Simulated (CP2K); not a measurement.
# NEXAFS of 2-formylthiazole from linear-response TDDFT, part 2 of 2

Where do the core excitations of 2-formylthiazole lie (S L₂,₃ edge), and which settings decide that?

CP2K 2026.2; core excitations of 2-formylthiazole by linear-response TDDFT with core-valence separation.

So far. Step 2 (Relaxing the start structure): The optimisation converged. Bond lengths (Å): O1–C2 1.228, C2–C3 1.469, C3–N4 1.324, C3–S7 1.744, N4–C5 1.363, C5–C6 1.383, C6–S7 1.706, C–H 1.086 to 1.113. Step 4 (GW2X correction, S L₂,₃ edge): The lowest line over the strength cut lies at 167.54 eV, against 164.61 eV (PBEh(45%), aug-cc-pVDZ).

### Step 5. Another functional, S L₂,₃ edge

Level of this step: core excitations by linear-response TDDFT with core-valence separation, all-electron GAPW, PBE, spin-orbit coupling (CP2K).

Changed: functional from PBEh(45%) to PBE.

run.inp

```
&GLOBAL
  PROJECT mol
  RUN_TYPE ENERGY
  PRINT_LEVEL LOW
  PREFERRED_DIAG_LIBRARY SCALAPACK
&END GLOBAL
&FORCE_EVAL
  &DFT
    BASIS_SET_FILE_NAME EMSL_BASIS_SETS
    POTENTIAL_FILE_NAME POTENTIAL
    AUTO_BASIS RI_XAS MEDIUM
    CHARGE 0
    &MGRID
      CUTOFF 300
      REL_CUTOFF 50
      NGRIDS 5
    &END MGRID
    &QS
      METHOD GAPW
    &END QS
    &POISSON
      PERIODIC NONE
      PSOLVER WAVELET
    &END POISSON
    &SCF
      SCF_GUESS ATOMIC
      EPS_SCF 1.0E-07
      MAX_SCF 60
    &END SCF
    &RELATIVISTIC
      METHOD ZORA
      ZORA_TYPE MP
      TRANSFORMATION ATOM
    &END RELATIVISTIC
    &XC
      &XC_FUNCTIONAL
        &PBE
        &END PBE
      &END XC_FUNCTIONAL
    &END XC
    &XAS_TDP
      &DONOR_STATES
        DEFINE_EXCITED BY_INDEX
        ATOM_LIST 7
        STATE_TYPES 2p
        N_SEARCH 11
        LOCALIZE
      &END DONOR_STATES
      TAMM_DANCOFF T
      N_EXCITED 16
      EXCITATIONS RCS_SINGLET
      EXCITATIONS RCS_TRIPLET
      SOC
      GRID S 150 200
      &KERNEL
        RI_REGION 3
        &XC_FUNCTIONAL
          &PBE
          &END PBE
        &END XC_FUNCTIONAL
      &END KERNEL
    &END XAS_TDP
    &LOCALIZE
    &END LOCALIZE
  &END DFT
  &SUBSYS
    &CELL
      ABC 13 13 13
      PERIODIC NONE
    &END CELL
    &TOPOLOGY
      &CENTER_COORDINATES
      &END CENTER_COORDINATES
    &END TOPOLOGY
    &COORD
      O    -2.662348   -1.147084   -0.811550
      C    -1.934272   -0.889851    0.143347
      C    -0.607436   -0.272262    0.020334
      N     0.174299    0.005183    1.052274
      C     1.341903    0.564369    0.626188
      C     1.459515    0.719397   -0.743483
      S     0.061332    0.145556   -1.535274
      H    -2.227325   -1.112881    1.194057
      H     2.098908    0.852653    1.352911
      H     2.295423    1.134918   -1.298805
    &END COORD
    &KIND O
      BASIS_SET aug-cc-pVDZ
      POTENTIAL ALL
    &END KIND
    &KIND C
      BASIS_SET aug-cc-pVDZ
      POTENTIAL ALL
    &END KIND
    &KIND N
      BASIS_SET aug-cc-pVDZ
      POTENTIAL ALL
    &END KIND
    &KIND S
      BASIS_SET aug-cc-pVDZ
      POTENTIAL ALL
    &END KIND
    &KIND H
      BASIS_SET aug-cc-pVDZ
      POTENTIAL ALL
    &END KIND
  &END SUBSYS
&END FORCE_EVAL
```

On the command line:

```
> OMP_NUM_THREADS=2 cp2k.psmp -i run.inp -o run.out
```

Numbers of over 12 decimals in the logs are rounded to 6 here.

The program printed:

```text
 [... SCF ...]
 Total energy:                                              -683.658829
 [...]
  # Start of calculations for donor state of type 2p for atom   7 of kind S
    The following localized MO(s) have been associated with the donor state(s)
    based on the overlap with the components of a minimal STO basis:
                                             Spin   MO index     overlap(sum)
                                                1          9          1.54630
[...]
1        11      1.000
    Calculations done:
    First singlet XAS excitation energy (eV):                153.956858
    First triplet XAS excitation energy (eV):                153.804667
    First SOC XAS excitation energy (eV):                    153.465911
  !===========================================================================!
  !     End of TDDFPT driven X-rays absorption spectroscopy calculations      !
  !===========================================================================!
 ENERGY| Total FORCE_EVAL ( QS ) energy [hartree]           -683.658829
```

Elapsed: 79 s, on 2 threads of Arm Neoverse V1, shared host; peak memory 1.2 GiB.

The lowest line over the strength cut lies at 156.20 eV, against 164.61 eV (PBEh(45%), aug-cc-pVDZ).

### Step 6. Another basis, S L₂,₃ edge

Changed: basis from aug-cc-pVDZ to aug-pc-1.

run.inp

```
&GLOBAL
  PROJECT mol
  RUN_TYPE ENERGY
  PRINT_LEVEL LOW
  PREFERRED_DIAG_LIBRARY SCALAPACK
&END GLOBAL
&FORCE_EVAL
  &DFT
    BASIS_SET_FILE_NAME EMSL_BASIS_SETS
    POTENTIAL_FILE_NAME POTENTIAL
    AUTO_BASIS RI_XAS MEDIUM
    CHARGE 0
    &MGRID
      CUTOFF 300
      REL_CUTOFF 50
      NGRIDS 5
    &END MGRID
    &QS
      METHOD GAPW
    &END QS
    &POISSON
      PERIODIC NONE
      PSOLVER WAVELET
    &END POISSON
    &SCF
      SCF_GUESS ATOMIC
      EPS_SCF 1.0E-07
      MAX_SCF 60
    &END SCF
    &RELATIVISTIC
      METHOD ZORA
      ZORA_TYPE MP
      TRANSFORMATION ATOM
    &END RELATIVISTIC
    &XC
      &XC_FUNCTIONAL
        &HYB_GGA_XC_PBEH
          _BETA 0.45
        &END HYB_GGA_XC_PBEH
      &END XC_FUNCTIONAL
      &HF
        FRACTION 0.45
        &MEMORY
          MAX_MEMORY 4800
        &END MEMORY
      &END HF
    &END XC
    &XAS_TDP
      &DONOR_STATES
        DEFINE_EXCITED BY_INDEX
        ATOM_LIST 7
        STATE_TYPES 2p
        N_SEARCH 11
        LOCALIZE
      &END DONOR_STATES
      TAMM_DANCOFF T
      N_EXCITED 16
      EXCITATIONS RCS_SINGLET
      EXCITATIONS RCS_TRIPLET
      SOC
      GRID S 150 200
      &KERNEL
        RI_REGION 3
        &XC_FUNCTIONAL
          &HYB_GGA_XC_PBEH
            _BETA 0.45
          &END HYB_GGA_XC_PBEH
        &END XC_FUNCTIONAL
        &EXACT_EXCHANGE
          FRACTION 0.45
        &END EXACT_EXCHANGE
      &END KERNEL
    &END XAS_TDP
    &LOCALIZE
    &END LOCALIZE
  &END DFT
  &SUBSYS
    &CELL
      ABC 13 13 13
      PERIODIC NONE
    &END CELL
    &TOPOLOGY
      &CENTER_COORDINATES
      &END CENTER_COORDINATES
    &END TOPOLOGY
    &COORD
      O    -2.662348   -1.147084   -0.811550
      C    -1.934272   -0.889851    0.143347
      C    -0.607436   -0.272262    0.020334
      N     0.174299    0.005183    1.052274
      C     1.341903    0.564369    0.626188
      C     1.459515    0.719397   -0.743483
      S     0.061332    0.145556   -1.535274
      H    -2.227325   -1.112881    1.194057
      H     2.098908    0.852653    1.352911
      H     2.295423    1.134918   -1.298805
    &END COORD
    &KIND O
      BASIS_SET aug-pc-1
      POTENTIAL ALL
    &END KIND
    &KIND C
      BASIS_SET aug-pc-1
      POTENTIAL ALL
    &END KIND
    &KIND N
      BASIS_SET aug-pc-1
      POTENTIAL ALL
    &END KIND
    &KIND S
      BASIS_SET aug-pc-1
      POTENTIAL ALL
    &END KIND
    &KIND H
      BASIS_SET aug-pc-1
      POTENTIAL ALL
    &END KIND
  &END SUBSYS
&END FORCE_EVAL
```

The program printed:

```text
 [... SCF ...]
 Total energy:                                              -683.653104
 [...]
  # Start of calculations for donor state of type 2p for atom   7 of kind S
    The following localized MO(s) have been associated with the donor state(s)
    based on the overlap with the components of a minimal STO basis:
                                             Spin   MO index     overlap(sum)
                                                1          9          1.55331
[...]
1        11      1.000
    Calculations done:
    First singlet XAS excitation energy (eV):                163.360292
    First triplet XAS excitation energy (eV):                163.082792
    First SOC XAS excitation energy (eV):                    162.759452
  !===========================================================================!
  !     End of TDDFPT driven X-rays absorption spectroscopy calculations      !
  !===========================================================================!
 ENERGY| Total FORCE_EVAL ( QS ) energy [hartree]           -683.653104
```

Elapsed: 89 s, on 2 threads; peak memory 2 GiB; 2.5 min of CPU time.

The lowest line over the strength cut lies at 162.96 eV, against 164.61 eV (PBEh(45%), aug-cc-pVDZ).

```
              atom  energy (eV)  states  strength, one atom
S7 (bonded to 2 C)       162.96       2              0.0003
                         164.00       2              0.0021
                         164.07       2              0.0006
                         164.37       1              0.0021
```

### Step 7. A changed run, S L₂,₃ edge

In this try the input is made faulty on purpose, to show what that does.

run.inp

```
&GLOBAL
  PROJECT mol
  RUN_TYPE ENERGY
  PRINT_LEVEL LOW
  PREFERRED_DIAG_LIBRARY SCALAPACK
&END GLOBAL
&FORCE_EVAL
  &DFT
    BASIS_SET_FILE_NAME EMSL_BASIS_SETS
    POTENTIAL_FILE_NAME POTENTIAL
    AUTO_BASIS RI_XAS MEDIUM
    CHARGE 0
    &MGRID
      CUTOFF 300
      REL_CUTOFF 50
      NGRIDS 5
    &END MGRID
    &QS
      METHOD GAPW
    &END QS
    &POISSON
      PERIODIC NONE
      PSOLVER WAVELET
    &END POISSON
    &SCF
      SCF_GUESS ATOMIC
      EPS_SCF 1.0E-07
      MAX_SCF 3
    &END SCF
    &RELATIVISTIC
      METHOD ZORA
      ZORA_TYPE MP
      TRANSFORMATION ATOM
    &END RELATIVISTIC
    &XC
      &XC_FUNCTIONAL
        &HYB_GGA_XC_PBEH
          _BETA 0.45
        &END HYB_GGA_XC_PBEH
      &END XC_FUNCTIONAL
      &HF
        FRACTION 0.45
        &MEMORY
          MAX_MEMORY 4800
        &END MEMORY
      &END HF
    &END XC
    &XAS_TDP
      &DONOR_STATES
        DEFINE_EXCITED BY_INDEX
        ATOM_LIST 7
        STATE_TYPES 2p
        N_SEARCH 11
        LOCALIZE
      &END DONOR_STATES
      TAMM_DANCOFF T
      N_EXCITED 16
      EXCITATIONS RCS_SINGLET
      EXCITATIONS RCS_TRIPLET
      SOC
      GRID S 150 200
      &KERNEL
        RI_REGION 3
        &XC_FUNCTIONAL
          &HYB_GGA_XC_PBEH
            _BETA 0.45
          &END HYB_GGA_XC_PBEH
        &END XC_FUNCTIONAL
        &EXACT_EXCHANGE
          FRACTION 0.45
        &END EXACT_EXCHANGE
      &END KERNEL
    &END XAS_TDP
    &LOCALIZE
    &END LOCALIZE
  &END DFT
  &SUBSYS
    &CELL
      ABC 13 13 13
      PERIODIC NONE
    &END CELL
    &TOPOLOGY
      &CENTER_COORDINATES
      &END CENTER_COORDINATES
    &END TOPOLOGY
    &COORD
      O    -2.662348   -1.147084   -0.811550
      C    -1.934272   -0.889851    0.143347
      C    -0.607436   -0.272262    0.020334
      N     0.174299    0.005183    1.052274
      C     1.341903    0.564369    0.626188
      C     1.459515    0.719397   -0.743483
      S     0.061332    0.145556   -1.535274
      H    -2.227325   -1.112881    1.194057
      H     2.098908    0.852653    1.352911
      H     2.295423    1.134918   -1.298805
    &END COORD
    &KIND O
      BASIS_SET aug-cc-pVDZ
      POTENTIAL ALL
    &END KIND
    &KIND C
      BASIS_SET aug-cc-pVDZ
      POTENTIAL ALL
    &END KIND
    &KIND N
      BASIS_SET aug-cc-pVDZ
      POTENTIAL ALL
    &END KIND
    &KIND S
      BASIS_SET aug-cc-pVDZ
      POTENTIAL ALL
    &END KIND
    &KIND H
      BASIS_SET aug-cc-pVDZ
      POTENTIAL ALL
    &END KIND
  &END SUBSYS
&END FORCE_EVAL
```

The program printed:

```text
[banner, memory and clock lines left out]
 [... set-up lines ...]
 [... banner ...]
 TOTAL NUMBERS AND MAXIMUM NUMBERS
  Total number of            - Atomic kinds:                                   5
                             - Atoms:                                         10
                             - Shell sets:                                    71
                             - Shells:                                        80
                             - Primitive Cartesian functions:                147
                             - Cartesian basis functions:                    206
                             - Spherical basis functions:                    192
  Maximum angular momentum of the orbital basis functions:                     2
 SCF PARAMETERS         Density guess:                                    ATOMIC
                        max_scf:                                               3
                        max_scf_history:                                       0
                        max_diis:                                              4
                        eps_scf:                                        1.00E-07
                        eps_scf_history:                                0.00E+00
                        eps_diis:                                       1.00E-01
                        eps_eigval:                                     1.00E-05
                        level_shift [a.u.]:                             0.000000
                        Mixing method:                           DIRECT_P_MIXING
                        No outer SCF
 Extrapolation method: initial_guess
 Number of electrons:                                                         58
 Number of occupied orbitals:                                                 29
 Number of molecular orbitals:                                                29
 Number of orbital functions:                                                192
 Number of independent orbital functions:                                    192
 SCF WAVEFUNCTION OPTIMIZATION
  Step     Update method      Time    Convergence         Total energy    Change
     1 P_Mix/Diag. 0.40E+00   21.4     1.47725976      -685.7176620667 -6.86E+02
     2 P_Mix/Diag. 0.40E+00    3.2     0.94106816      -684.6897950308  1.03E+00
     3 P_Mix/Diag. 0.40E+00    3.2     0.60684404      -684.2178476133  4.72E-01
  Leaving inner SCF loop after reaching     3 steps.
  Electronic density on regular grids:        -39.9868829331       18.0131170669
  Core density on regular grids:               58.0000000000       -0.0000000000
  Hard and soft densities (Lebedev):         -248.6376926714     -230.6245757796
  Total Rho_soft + Rho1_hard - Rho1_soft      -57.9999998249
  Total charge density (r-space):               0.0000001751
  Total Rho_soft + Rho0_soft (g-space):         0.0000002786
  Overlap energy of the core charge distribution:               6.33057e-06
  Self energy of the core charge distribution:               -413.335597
  Core Hamiltonian energy:                                   -273.124401
  Hartree energy:                                             133.100257
  Exchange-correlation energy:                                -11.476834
  Hartree-Fock Exchange energy:                               -27.584421
  GAPW| Exc from hard and soft atomic rho1:                   -24.234276
  GAPW| local Eh = 1 center integrals:                        -67.562582
  Total energy:                                              -684.217848
 *******************************************************************************
 *   ___                                                                       *
 *  /   \                                                                      *
 * [ABORT]                                                                     *
 *  \___/     SCF run NOT converged. To continue the calculation regardless,   *
 *    |             please set the keyword IGNORE_CONVERGENCE_FAILURE.         *
 *  O/|                                                                        *
 * /| |                                                                        *
 * / \                                                            qs_scf.F:702 *
 *******************************************************************************
```

It took 30 s on 2 threads; peak memory 1.8 GiB.

The run stopped without converging, so none of its numbers is a property of the system.

The fault put into the input: the SCF is cut at three steps.

### Step 8. The S L₂,₃ edge level by level

| level | exact exchange (%) | S7 (eV) |
| --- | --- | --- |
| PBE | 0 | 157.0 |
| PBEh(45%) | 45 | 164.8 |
| PBEh(45%) + GW2X | 45 | 167.7 |

First maxima of the broadened partial spectra.

### Step 9. Results

```
S L₂,₃ edge, leading lines, PBEh(45%) + GW2X : S7 169.03 eV
```

In words: Lines are vertical, at one geometry, with no vibrational structure. GW2X ionisation energies and lines can be off by 1 to 2 eV either way, and a good line position may hide errors that cancel. Rydberg lines, and the discretised continuum above threshold, depend on the basis and the box.

[Banner, clock and machine lines of the logs are left out without a mark of their own.]

[Logs are printed without paths, hosts, clocks, repeated set-up lines and the standing remarks that a program may print on its own settings, such as how far it seeks lower states.]

[Hosts, paths, dates, database ids (printed as entryN), source tags and the programs' standing remarks are cut or masked in the printed files.]
